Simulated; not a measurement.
Entries from a set of simulations; values are calculated unless marked as measured.

### Cr2CO2 MXene monolayer in a perpendicular field

The cell holds 5 atoms: 2 O, 2 Cr and 1 C. Its edges and angles: a = 2.877 Å, b = 2.877 Å, c = 22.415 Å, α = 90.0°, β = 90.0°, γ = 120.0°. Vacuum lies along c.

```
method                                     : plane-wave DFT, PBE-D3(BJ), built-in PAW (and 1 further level or step)
program                                    : unnamed code
settings of one run                        : cutoff 420 eV, 18×18×1 k-mesh, smearing width 0.02585 eV, collinear spin, 1 layers, stack Cr2CO2 MXene monolayer, starting moments -0 1.72 -0.21 1.72 -0 μB
cost                                       : 4 runs, 3.5 min in all on 2 threads of Intel Xeon Platinum 8488C (Sapphire Rapids), shared host (the runs of this entry)
notes                                      : The run is spin-polarised, with a total moment of 3.99 μB a cell (absolute 4.56). The program’s warnings: xc potential rough in thin density. The MXene’s terminations sit over the metal atoms of its far layer; the site over carbon or nitrogen, which some compounds prefer, was not run.
gap without field                          : none
work function, upper face                  : 6.22 eV
equivalent conductor thickness, atoms held : 5.50 Å
```

The induced dipole equals that of a perfect conductor 5.50 Å thick, while the outer atoms lie 4.42 Å apart. There is no gap over 0.03 eV, with or without the field. For an open d or f shell that can be the fault of a semilocal functional without a Hubbard term.

[Logs are printed without paths, hosts, clocks, repeated set-up lines and the standing remarks that a program may print on its own settings, such as how far it seeks lower states.]

[Hosts, paths, dates, database ids (printed as entryN), source tags and the programs' standing remarks are cut or masked in the printed files.]

[Maps of the electrostatic potential energy from the program leave out the sawtooth potential of an applied field or a dipole correction, so their vacuum need not be flat; planar profiles and work functions include it.]
